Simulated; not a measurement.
# Superlattices: AlGaAs2 by DFT and G0W0

Aim: follow the gap through superlattices (AlGaAs2).

Program: an electronic-structure code. Level of theory: PBEsol, HSE06 and G0W0, plane waves, PAW. Results are calculated unless marked as measured.

This is a report of a sequence of runs, with most program output left out.

The structure was built from a prototype and need not be the compound's stable phase.

## (1) The starting structure

The structure is tetragonal, space group P-4m2 (No. 115). Conventional cell: a = 4.013 Å, b = 4.013 Å, c = 5.653 Å, α = 90.00°, β = 90.00°, γ = 90.00°. Nearest to Ga lie 4 As at 2.45 to 2.46 Å. Nearest to As lie 2 Al at 2.45 Å and 2 Ga at 2.45 Å. Nearest to Al lie 4 As at 2.45 Å. It derives from GaAs. Farther neighbours are not listed.

The structure was relaxed with PBEsol. The default PAW set here is soft_2. Its files were made with PBE.

## (2) AlGaAs2, (GaAs)1(AlAs)1 along [001]: PBEsol

Levels along a band path, at the cheap level, show where the edges lie and whether the meshes to come will hold them.

This step: DFT, PBEsol, plane waves, PAW.

File input.yaml:

```yaml
crystal:
  lattice:
    - [4.0128705491, 0.0, 0.0]
    - [0.0, 4.012877171, 0.0]
    - [0.0, 0.0, 5.6530816987]
  atoms:
    - { symbol: Ga, position: [0.0, 0.0, 0.1248676123] }
    - { symbol: As, position: [0.5, 0.0, 0.3750789282] }
    - { symbol: Al, position: [0.5, 0.5, 0.6248220763] }
    - { symbol: As, position: [0.0, 0.5, 0.8746038701] }
kpoints:
  mp_grid: { grid: [6, 6, 4] }
  band_path:
    path:
      - [[0.0, 0.0, 0.0], [0.5, 0.0, 0.0], [0.5, 0.5, 0.0], [0.0, 0.5, 0.0], [0.0, 0.0, 0.0], [0.0, 0.0, 0.5], [0.5, 0.0, 0.5], [0.5, 0.5, 0.5], [0.0, 0.5, 0.5], [0.0, 0.0, 0.5]]
      - [[0.5, 0.0, 0.0], [0.5, 0.0, 0.5]]
      - [[0.0, 0.5, 0.0], [0.0, 0.5, 0.5]]
      - [[0.5, 0.5, 0.0], [0.5, 0.5, 0.5]]
    npoints: 10
hamiltonian:
  xc: pbesol
scf:
  occupations: { method: fermi_dirac, width: 0.02 }
  n_extra_bands: 5
output:
  eigenvalues: true
  forces: true
  stress: true
  write_density: true
  write_potential: true
  elf: true
  volumetric_format: npy
```

The run is started by

```sh
> dft run input.yaml --threads 3 --pin off --max-ram 92160MiB --backend cuda --events-out ev --progress --plain --runs-dir out --devices 1 --max-vram 13GiB  # rebuilt from the run's record
```

Wall time 6.6 s (1 × NVIDIA H100 80GB HBM3 (shared by 6 runs) with 3 threads of AMD EPYC 7R13 (Zen 3), shared host); peak memory 0.96 GiB.

This step gave:

| Item | Value |
| --- | --- |
| pressure | -7.81e-4 GPa |
| filled bands | 23 |
| gap | 1.009 eV |
| valence top at | Γ |
| conduction bottom at | Γ |
| least direct gap | 1.009 eV |

The gap is direct, at Γ.

## (3) AlGaAs2, (GaAs)1(AlAs)1 along [001]: G0W0

Now the one-shot GW correction: screening in the RPA, then the self-energy of the levels asked for.

This step: G0W0 on PBEsol, plane waves, PAW.

input.yaml, the sections that differ from step 2:

```yaml
kpoints:
  mp_grid: { grid: [4, 4, 4] }
scf:
  occupations: { method: fixed }
gw:
  n_empty_bands: 271
  ecut_chi: 120.0
  qp_bands: [v2, c2]
  qp_kpoints: band_edges
  screening: { model: contour_deformation }
# crystal, hamiltonian: as in step 2
# output: removed
```

The job ended after 23 s (1 × NVIDIA H100 80GB HBM3 (shared by 6 runs) with 3 threads; peak memory 1.6 GiB; 29 s of CPU time).

This step gave:

| Item | Value |
| --- | --- |
| bands summed | 294 |
| RPA ε∞ on this mesh (eigenvalues) | 17.21, 20.60, 20.61 |
| plane waves in the screening matrix | 263 |
| q-points in the mesh | 64 |
| G0W0 gap on the mesh | 1.772 eV |
| k of the valence top | 0, 0, 0 |
| k of the conduction bottom | 0, -0.5, -0.5 |
| starting gap on the mesh | 1.002 eV |
| Z at the valence top | 0.7596 |
| Z at the conduction bottom | 0.7737 |
| least direct G0W0 gap on the computed points | 1.867 eV |

The gap on the mesh goes from 1.00 eV to 1.77 eV, a correction of +0.77 eV. Between the two edge states, bare exchange in place of the xc potential would open the gap by 5.66 eV, and correlation takes back 4.90 eV.

## (4) AlGaAs2, (GaAs)1(AlAs)1 along [001]: HSE06

HSE06 mixes in a quarter of exact exchange at short range. Exchange couples all pairs of k points, which makes a full band path dear, so levels are read on the mesh and at chosen points.

This step: DFT, HSE06, plane waves, PAW.

File input.yaml:

```yaml
crystal:
  lattice:
    - [4.0128705491, 0.0, 0.0]
    - [0.0, 4.012877171, 0.0]
    - [0.0, 0.0, 5.6530816987]
  atoms:
    - { symbol: Ga, position: [0.0, 0.0, 0.1248676123] }
    - { symbol: As, position: [0.5, 0.0, 0.3750789282] }
    - { symbol: Al, position: [0.5, 0.5, 0.6248220763] }
    - { symbol: As, position: [0.0, 0.5, 0.8746038701] }
kpoints:
  mp_grid: { grid: [4, 4, 4] }
  band_path:
    path:
      - [0.0, 0.0, 0.0]
      - [0.5, 0.0, 0.0]
      - [0.5, 0.5, 0.0]
      - [0.0, 0.5, 0.0]
      - [0.0, 0.0, 0.5]
      - [0.5, 0.0, 0.5]
      - [0.5, 0.5, 0.5]
      - [0.0, 0.5, 0.5]
    npoints: 1
hamiltonian:
  xc: hse06
scf:
  occupations: { method: fixed }
  n_extra_bands: 5
output:
  eigenvalues: true
  write_density: true
  write_potential: true
  elf: true
  volumetric_format: npy
```

It took 22 s on 1 × NVIDIA H100 80GB HBM3 (shared by 6 runs) with 3 threads; peak memory 1.2 GiB; 28 s of CPU time.

Numbers from this step:

```
gap                     : 1.876 eV
valence top at          : Γ
conduction bottom at    : T
least direct gap        : 1.950 eV
exact-exchange fraction : 0.25
```

The gap stands +0.87 eV against PBEsol, and the conduction bottom moves to (0.000, 0.500, 0.500).

## (5) AlGaAs2, (GaAs)1(AlAs)1 along [001]: PBEsol+SOC

The many-body steps leave out spin-orbit coupling, so its effect is taken from a two-component run, with twice the bands.

This step: DFT, PBEsol with spin-orbit coupling, plane waves, PAW.

Edit input.yaml of step 4 so:

```diff
@@ -11,3 +11,3 @@
 kpoints:
-  mp_grid: { grid: [4, 4, 4] }
+  mp_grid: { grid: [6, 6, 4] }
   band_path:
@@ -24,11 +24,12 @@
 hamiltonian:
-  xc: hse06
+  xc: pbesol
 scf:
-  occupations: { method: fixed }
-  n_extra_bands: 5
+  occupations: { method: fermi_dirac, width: 0.02 }
+  n_extra_bands: 10
+magnetization:
+  noncollinear: true
+  spin_orbit: true
 output:
   eigenvalues: true
-  write_density: true
-  write_potential: true
-  elf: true
-  volumetric_format: npy
+  forces: true
+  stress: true
```

The job ended after 10 s (1 × NVIDIA H100 80GB HBM3 (shared by 6 runs) with 3 threads; peak memory 1 GiB).

Numbers from this step:

```
pressure             : -0.006203 GPa
gap                  : 0.9066 eV
valence top at       : Γ
conduction bottom at : Γ
least direct gap     : 0.9066 eV
```

The gap stands −0.10 eV against PBEsol.

## (6) AlGaAs2, (GaAs)2(AlAs)2 along [001]: PBEsol

This step: DFT, PBEsol, plane waves, PAW.

File input.yaml:

```yaml
crystal:
  lattice:
    - [4.0120320543, 0.0, 0.0]
    - [0.0, 4.0121092256, 0.0]
    - [0.0, 0.0, 11.3078709731]
  atoms:
    - { symbol: Ga, position: [0.0, 0.0, 0.0626570106] }
    - { symbol: As, position: [0.5, 0.0, 0.1872739723] }
    - { symbol: Ga, position: [0.5, 0.5, 0.3118804837] }
    - { symbol: As, position: [0.0, 0.5, 0.4369493004] }
    - { symbol: Al, position: [0.0, 0.0, 0.5619231125] }
    - { symbol: As, position: [0.5, 0.0, 0.6872612803] }
    - { symbol: Al, position: [0.5, 0.5, 0.8125963987] }
    - { symbol: As, position: [0.0, 0.5, 0.9375759023] }
kpoints:
  mp_grid: { grid: [6, 6, 2] }
  band_path:
    path:
      - [[0.0, 0.0, 0.0], [0.5, 0.0, 0.0], [0.5, 0.5, 0.0], [0.0, 0.5, 0.0], [0.0, 0.0, 0.0], [0.0, 0.0, 0.5], [0.5, 0.0, 0.5], [0.5, 0.5, 0.5], [0.0, 0.5, 0.5], [0.0, 0.0, 0.5]]
      - [[0.5, 0.0, 0.0], [0.5, 0.0, 0.5]]
      - [[0.0, 0.5, 0.0], [0.0, 0.5, 0.5]]
      - [[0.5, 0.5, 0.0], [0.5, 0.5, 0.5]]
    npoints: 10
hamiltonian:
  xc: pbesol
scf:
  occupations: { method: fermi_dirac, width: 0.02 }
  n_extra_bands: 6
output:
  eigenvalues: true
  forces: true
  stress: true
  write_density: true
  write_potential: true
  elf: true
  volumetric_format: npy
```

Elapsed: 9.7 s, on 1 × NVIDIA H100 80GB HBM3 (shared by 6 runs) with 3 threads; peak memory 1.1 GiB; 12 s of CPU time.

Numbers from this step:

```yaml
pressure: -0.004392 GPa
gap: 1.067 eV
valence_top_at: Γ
conduction_bottom_at: Γ
least_direct_gap: 1.067 eV
```

The gap is direct, at Γ.

It takes space group P-4m2 (No. 115, tetragonal). Conventional cell: a = 4.012 Å, b = 4.012 Å, c = 11.308 Å, α = 90.00°, β = 90.00°, γ = 90.00°. Nearest to Ga lie 4 As at 2.45 Å. Nearest to As lie 4 Ga at 2.45 Å. Nearest to As lie 2 Al at 2.45 Å and 2 Ga at 2.45 Å. Al has 4 As at 2.45 to 2.46 Å nearest. Nearest to As lie 4 Al at 2.46 Å. It derives from GaAs. Farther neighbours are not listed.

The structure was relaxed with PBEsol.

## (7) AlGaAs2, (GaAs)2(AlAs)2 along [001]: G0W0

This step: G0W0 on PBEsol, plane waves, PAW.

input.yaml, the sections that differ from step 6:

```yaml
kpoints:
  mp_grid: { grid: [4, 4, 2] }
scf:
  occupations: { method: fixed }
gw:
  n_empty_bands: 543
  ecut_chi: 120.0
  qp_bands: [v2, c2]
  qp_kpoints: band_edges
  screening: { model: contour_deformation }
# crystal, hamiltonian: as in step 6
# output: removed
```

Wall time 60 s (1 × NVIDIA H100 80GB HBM3 (shared by 6 runs) with 3 threads); peak memory 2.6 GiB; 1.7 min of CPU time.

This step gave:

- bands summed: 589
- RPA ε∞ on this mesh (eigenvalues): 17.23, 19.85, 19.85
- plane waves in the screening matrix: 529
- G0W0 gap on the mesh: 1.857 eV
- k of the valence top: 0, 0, 0
- k of the conduction bottom: -0.5, -0.5, 0
- starting gap on the mesh: 1.062 eV
- least direct G0W0 gap on the computed points: 1.899 eV

The gap on the mesh goes from 1.06 eV to 1.86 eV, a correction of +0.80 eV, though a band edge has moved to another state.

## (8) AlGaAs2, (GaAs)2(AlAs)2 along [001]: HSE06

This step: DFT, HSE06, plane waves, PAW.

Edit input.yaml of step 7 so:

```diff
@@ -16,11 +16,19 @@
   mp_grid: { grid: [4, 4, 2] }
+  band_path:
+    path:
+      - [0.0, 0.0, 0.0]
+      - [0.5, 0.0, 0.0]
+      - [0.5, 0.5, 0.0]
+      - [0.0, 0.5, 0.0]
+      - [0.0, 0.0, 0.5]
+      - [0.5, 0.0, 0.5]
+      - [0.5, 0.5, 0.5]
+      - [0.0, 0.5, 0.5]
+    npoints: 1
 hamiltonian:
-  xc: pbesol
+  xc: hse06
 scf:
   occupations: { method: fixed }
-gw:
-  n_empty_bands: 543
-  ecut_chi: 120.0
-  qp_bands: [v2, c2]
-  qp_kpoints: band_edges
-  screening: { model: contour_deformation }
+  n_extra_bands: 6
+output:
+  eigenvalues: true
```

Wall time 45 s (1 × NVIDIA H100 80GB HBM3 (shared by 6 runs) with 3 threads); peak memory 1.5 GiB.

This step gave:

| Quantity | Value |
| --- | --- |
| gap | 1.980 eV |
| valence top at | Γ |
| conduction bottom at | Γ |
| least direct gap | 1.980 eV |

The gap stands +0.91 eV against PBEsol.

## (9) AlGaAs2, (GaAs)2(AlAs)2 along [001]: PBEsol+SOC

This step: DFT, PBEsol with spin-orbit coupling, plane waves, PAW.

Edit input.yaml of step 8 so:

```diff
@@ -15,3 +15,3 @@
 kpoints:
-  mp_grid: { grid: [4, 4, 2] }
+  mp_grid: { grid: [6, 6, 2] }
   band_path:
@@ -28,7 +28,12 @@
 hamiltonian:
-  xc: hse06
+  xc: pbesol
 scf:
-  occupations: { method: fixed }
-  n_extra_bands: 6
+  occupations: { method: fermi_dirac, width: 0.02 }
+  n_extra_bands: 12
+magnetization:
+  noncollinear: true
+  spin_orbit: true
 output:
   eigenvalues: true
+  forces: true
+  stress: true
```

Wall time 9.5 s (1 × NVIDIA H100 80GB HBM3 (shared by 6 runs) with 3 threads); peak memory 1.1 GiB; 12 s of CPU time.

This step gave:

* pressure: -0.009797 GPa
* gap: 0.9651 eV
* valence top at: Γ
* conduction bottom at: Γ
* least direct gap: 0.9651 eV

The gap stands −0.10 eV against PBEsol.

## (10) AlGaAs2, (GaAs)3(AlAs)3 along [001]: PBEsol

This step: DFT, PBEsol, plane waves, PAW.

File input.yaml:

```yaml
crystal:
  lattice:
    - [4.0118683384, 0.0, 0.0]
    - [0.0, 4.0119111164, 0.0]
    - [0.0, 0.0, 16.9637748046]
  atoms:
    - { symbol: Ga, position: [0.0, 0.0, 0.0419003233] }
    - { symbol: As, position: [0.5, 0.0, 0.1250116697] }
    - { symbol: Ga, position: [0.5, 0.5, 0.2080744508] }
    - { symbol: As, position: [0.0, 0.5, 0.2911371925] }
    - { symbol: Ga, position: [0.0, 0.0, 0.3742439539] }
    - { symbol: As, position: [0.5, 0.0, 0.4576296887] }
    - { symbol: Al, position: [0.5, 0.5, 0.5409360475] }
    - { symbol: As, position: [0.0, 0.5, 0.6244841779] }
    - { symbol: Al, position: [0.0, 0.0, 0.7080708943] }
    - { symbol: As, position: [0.5, 0.0, 0.7916585459] }
    - { symbol: Al, position: [0.5, 0.5, 0.8752045984] }
    - { symbol: As, position: [0.0, 0.5, 0.9585108917] }
kpoints:
  mp_grid: { grid: [6, 6, 2] }
  band_path:
    path:
      - [[0.0, 0.0, 0.0], [0.5, 0.0, 0.0], [0.5, 0.5, 0.0], [0.0, 0.5, 0.0], [0.0, 0.0, 0.0], [0.0, 0.0, 0.5], [0.5, 0.0, 0.5], [0.5, 0.5, 0.5], [0.0, 0.5, 0.5], [0.0, 0.0, 0.5]]
      - [[0.5, 0.0, 0.0], [0.5, 0.0, 0.5]]
      - [[0.0, 0.5, 0.0], [0.0, 0.5, 0.5]]
      - [[0.5, 0.5, 0.0], [0.5, 0.5, 0.5]]
    npoints: 10
hamiltonian:
  xc: pbesol
scf:
  occupations: { method: fermi_dirac, width: 0.02 }
  n_extra_bands: 8
output:
  eigenvalues: true
  forces: true
  stress: true
  write_density: true
  write_potential: true
  elf: true
  volumetric_format: npy
```

The job ended after 17 s (1 × NVIDIA H100 80GB HBM3 (shared by 6 runs) with 3 threads; peak memory 1.2 GiB; 25 s of CPU time).

This step gave:

| Property | Result |
| --- | --- |
| pressure | -0.004350 GPa |
| gap | 1.066 eV |
| valence top at | Γ |
| conduction bottom at | Γ |
| least direct gap | 1.066 eV |

The gap is direct, at Γ.

Electronic bands along the path, in eV, zero at the top of the highest nominally filled band:

```csv
point,band 66,band 67,band 68,band 69,band 70,band 71,band 72,band 73
Γ,-0.92,-0.01,0.00,0.00,1.07,1.26,1.63,1.72
halfway,-0.82,-0.70,-0.68,-0.22,1.85,1.92,1.98,2.45
X,-1.07,-1.02,-0.99,-0.98,1.71,1.92,2.04,2.36
halfway,-1.78,-1.78,-1.75,-1.74,2.31,2.48,2.52,2.59
S,-2.44,-2.43,-2.43,-2.42,1.30,1.30,1.73,2.04
halfway,-1.78,-1.78,-1.75,-1.74,2.31,2.48,2.52,2.59
Y,-1.07,-1.02,-0.99,-0.98,1.71,1.92,2.04,2.36
halfway,-0.82,-0.70,-0.68,-0.22,1.85,1.92,1.98,2.45
Γ,-0.92,-0.01,0.00,0.00,1.07,1.26,1.63,1.72
halfway,-0.63,-0.36,-0.07,-0.07,1.22,1.44,1.58,1.81
Z,-0.45,-0.45,-0.18,-0.18,1.23,1.55,1.85,1.96
halfway,-0.81,-0.71,-0.52,-0.31,1.86,2.02,2.16,2.26
U,-1.00,-0.98,-0.97,-0.97,1.26,1.57,2.54,2.77
halfway,-1.98,-1.98,-1.75,-1.75,2.10,2.23,2.32,2.47
R,-2.65,-2.65,-2.63,-2.63,1.68,1.69,2.00,2.00
halfway,-1.98,-1.98,-1.75,-1.75,2.10,2.23,2.32,2.47
T,-1.00,-0.98,-0.97,-0.97,1.26,1.57,2.54,2.77
halfway,-0.81,-0.71,-0.52,-0.31,1.86,2.02,2.16,2.26
Z,-0.45,-0.45,-0.18,-0.18,1.23,1.55,1.85,1.96
jump to X,-1.07,-1.02,-0.99,-0.98,1.71,1.92,2.04,2.36
halfway,-1.07,-1.03,-0.98,-0.98,1.44,1.71,2.33,2.59
U,-1.00,-0.98,-0.97,-0.97,1.26,1.57,2.54,2.77
jump to Y,-1.07,-1.02,-0.99,-0.98,1.71,1.92,2.04,2.36
halfway,-1.07,-1.03,-0.98,-0.98,1.44,1.71,2.33,2.59
T,-1.00,-0.98,-0.97,-0.97,1.26,1.57,2.54,2.77
jump to S,-2.44,-2.43,-2.43,-2.42,1.30,1.30,1.73,2.04
```

The cell holds 12 atoms: 3 Ga, 6 As and 3 Al. Cell: a = 4.012 Å, b = 4.012 Å, c = 16.964 Å, α = 90.0°, β = 90.0°, γ = 90.0°. It derives from GaAs. Regions: GaAs, 6 atoms (3 Ga and 3 As); AlAs, 6 atoms (3 Al and 3 As). The structure's axis is c.

The structure was relaxed with PBEsol.

## (11) AlGaAs2, (GaAs)3(AlAs)3 along [001]: G0W0

This step: G0W0 on PBEsol, plane waves, PAW.

input.yaml, the sections that differ from step 10:

```yaml
kpoints:
  mp_grid: { grid: [4, 4, 2] }
scf:
  occupations: { method: fixed }
gw:
  n_empty_bands: 814
  ecut_chi: 120.0
  qp_bands: [v4, c4]
  qp_kpoints: band_edges
  screening: { model: contour_deformation }
# crystal, hamiltonian: as in step 10
# output: removed
```

Run time: 2.4 min. Hardware: 1 × NVIDIA H100 80GB HBM3 (shared by 6 runs) with 3 threads; peak memory 4.4 GiB.

This step gave:

- bands summed: 883
- RPA ε∞ on this mesh (eigenvalues): 13.70, 17.71, 17.71
- plane waves in the screening matrix: 803
- G0W0 gap on the mesh: 1.801 eV
- k of the valence top: 0, 0, 0
- k of the conduction bottom: 0, 0, -0.5
- starting gap on the mesh: 1.059 eV
- least direct G0W0 gap on the computed points: 1.815 eV

The gap on the mesh goes from 1.06 eV to 1.80 eV, a correction of +0.74 eV, though a band edge has moved to another state.

## (12) AlGaAs2, (GaAs)3(AlAs)3 along [001]: HSE06

This step: DFT, HSE06, plane waves, PAW.

Edit input.yaml of step 11 so:

```diff
@@ -20,11 +20,19 @@
   mp_grid: { grid: [4, 4, 2] }
+  band_path:
+    path:
+      - [0.0, 0.0, 0.0]
+      - [0.5, 0.0, 0.0]
+      - [0.5, 0.5, 0.0]
+      - [0.0, 0.5, 0.0]
+      - [0.0, 0.0, 0.5]
+      - [0.5, 0.0, 0.5]
+      - [0.5, 0.5, 0.5]
+      - [0.0, 0.5, 0.5]
+    npoints: 1
 hamiltonian:
-  xc: pbesol
+  xc: hse06
 scf:
   occupations: { method: fixed }
-gw:
-  n_empty_bands: 814
-  ecut_chi: 120.0
-  qp_bands: [v4, c4]
-  qp_kpoints: band_edges
-  screening: { model: contour_deformation }
+  n_extra_bands: 8
+output:
+  eigenvalues: true
```

Elapsed: 80 s, on 1 × NVIDIA H100 80GB HBM3 (shared by 6 runs) with 3 threads; peak memory 1.8 GiB.

Numbers from this step:

* gap: 1.959 eV
* valence top at: Γ
* conduction bottom at: Z
* least direct gap: 1.983 eV

The gap stands +0.89 eV against PBEsol, and the conduction bottom moves to (0.000, 0.000, 0.500).

## (13) AlGaAs2, (GaAs)3(AlAs)3 along [001]: PBEsol+SOC

This step: DFT, PBEsol with spin-orbit coupling, plane waves, PAW.

Edit input.yaml of step 12 so:

```diff
@@ -19,3 +19,3 @@
 kpoints:
-  mp_grid: { grid: [4, 4, 2] }
+  mp_grid: { grid: [6, 6, 2] }
   band_path:
@@ -32,7 +32,12 @@
 hamiltonian:
-  xc: hse06
+  xc: pbesol
 scf:
-  occupations: { method: fixed }
-  n_extra_bands: 8
+  occupations: { method: fermi_dirac, width: 0.02 }
+  n_extra_bands: 16
+magnetization:
+  noncollinear: true
+  spin_orbit: true
 output:
   eigenvalues: true
+  forces: true
+  stress: true
```

Run time: 16 s. Hardware: 1 × NVIDIA H100 80GB HBM3 (shared by 6 runs) with 3 threads; peak memory 1.3 GiB; 32 s of CPU time.

This step gave:

```
pressure             : -0.009483 GPa
gap                  : 0.9633 eV
valence top at       : Γ
conduction bottom at : Γ
least direct gap     : 0.9633 eV
```

The gap stands −0.10 eV against PBEsol.

[end of part 1 of 2]

[Paths, hosts, dates, memory and timing lines, banners, echoed tables and standing remarks are left out of the program output.]

[Logs are printed without paths, hosts, clocks, repeated set-up lines and the standing remarks that a program may print on its own settings, such as how far it seeks lower states.]

[Runs of the session that timed out or met a known fault of the program may be left out.]

[Cells called generated may have been cut or substituted from an entry of the Crystallography Open Database or the Materials Project.]

[Hosts, paths, dates, database ids (printed as entryN), source tags and the programs' standing remarks are cut or masked in the printed files.]
